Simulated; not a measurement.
System: Rh wire along [100], 12 atoms a period.

The cell holds 12 atoms: 12 Rh. Its edges and angles: a = 12.545 Å, b = 12.545 Å, c = 3.642 Å, α = 90.0°, β = 90.0°, γ = 90.0°. Vacuum lies along a and b. The structure's axis is c.

```xyz
12
Lattice="12.5450 0.0000 0.0000 0.0000 12.5450 0.0000 0.0000 0.0000 3.6423" Properties=species:S:1:pos:R:3
Rh    3.4538    7.1754    0.0000
Rh    5.2883    5.2883    0.0000
Rh    5.3696    9.0912    0.0000
Rh    7.1754    3.4538    0.0000
Rh    7.2567    7.2567    0.0000
Rh    9.0912    5.3696    0.0000
Rh    3.4538    5.3696    1.8211
Rh    5.3696    3.4538    1.8211
Rh    5.2883    7.2567    1.8211
Rh    7.2567    5.2883    1.8211
Rh    7.1754    9.0912    1.8211
Rh    9.0912    7.1754    1.8211
```

Method: DFT PBE, plane waves, PAW; bands of a perfect wire; PAW set soft_1. Settings: cutoff 420 eV, 1×1×22 k-mesh, smearing width 0.05 eV, PAW set soft 1.

**Question.** What does the calculation give for the electronic bands?

An even count of 204 valence electrons could fill 102 bands, but bands overlap in energy here, so the system is a metal. Of the bands kept, 5 cross the Fermi level on this path.

The electronic bands at the labelled points (eV, zero at the Fermi level):

```
  point  band 99  band 100  band 101  band 102  band 103  band 104  band 105  band 106
      Γ    -0.21     -0.21     -0.20      0.05      0.18      0.18      0.23      0.23
halfway    -0.23     -0.23     -0.18     -0.07     -0.02      0.01      0.01      0.17
      Z    -0.11     -0.11     -0.08     -0.08      0.15      0.15      0.20      0.20
```

Measured cost: 83 s on 4 threads of Arm Neoverse V2, shared host (SCF, bands and DOS, PBE, Rh, 12 atoms, k-mesh 1×1×22, cutoff 420 eV).

[Logs are printed without paths, hosts, clocks, repeated set-up lines and the standing remarks that a program may print on its own settings, such as how far it seeks lower states.]

[Hosts, paths, dates, database ids (printed as entryN), source tags and the programs' standing remarks are cut or masked in the printed files.]
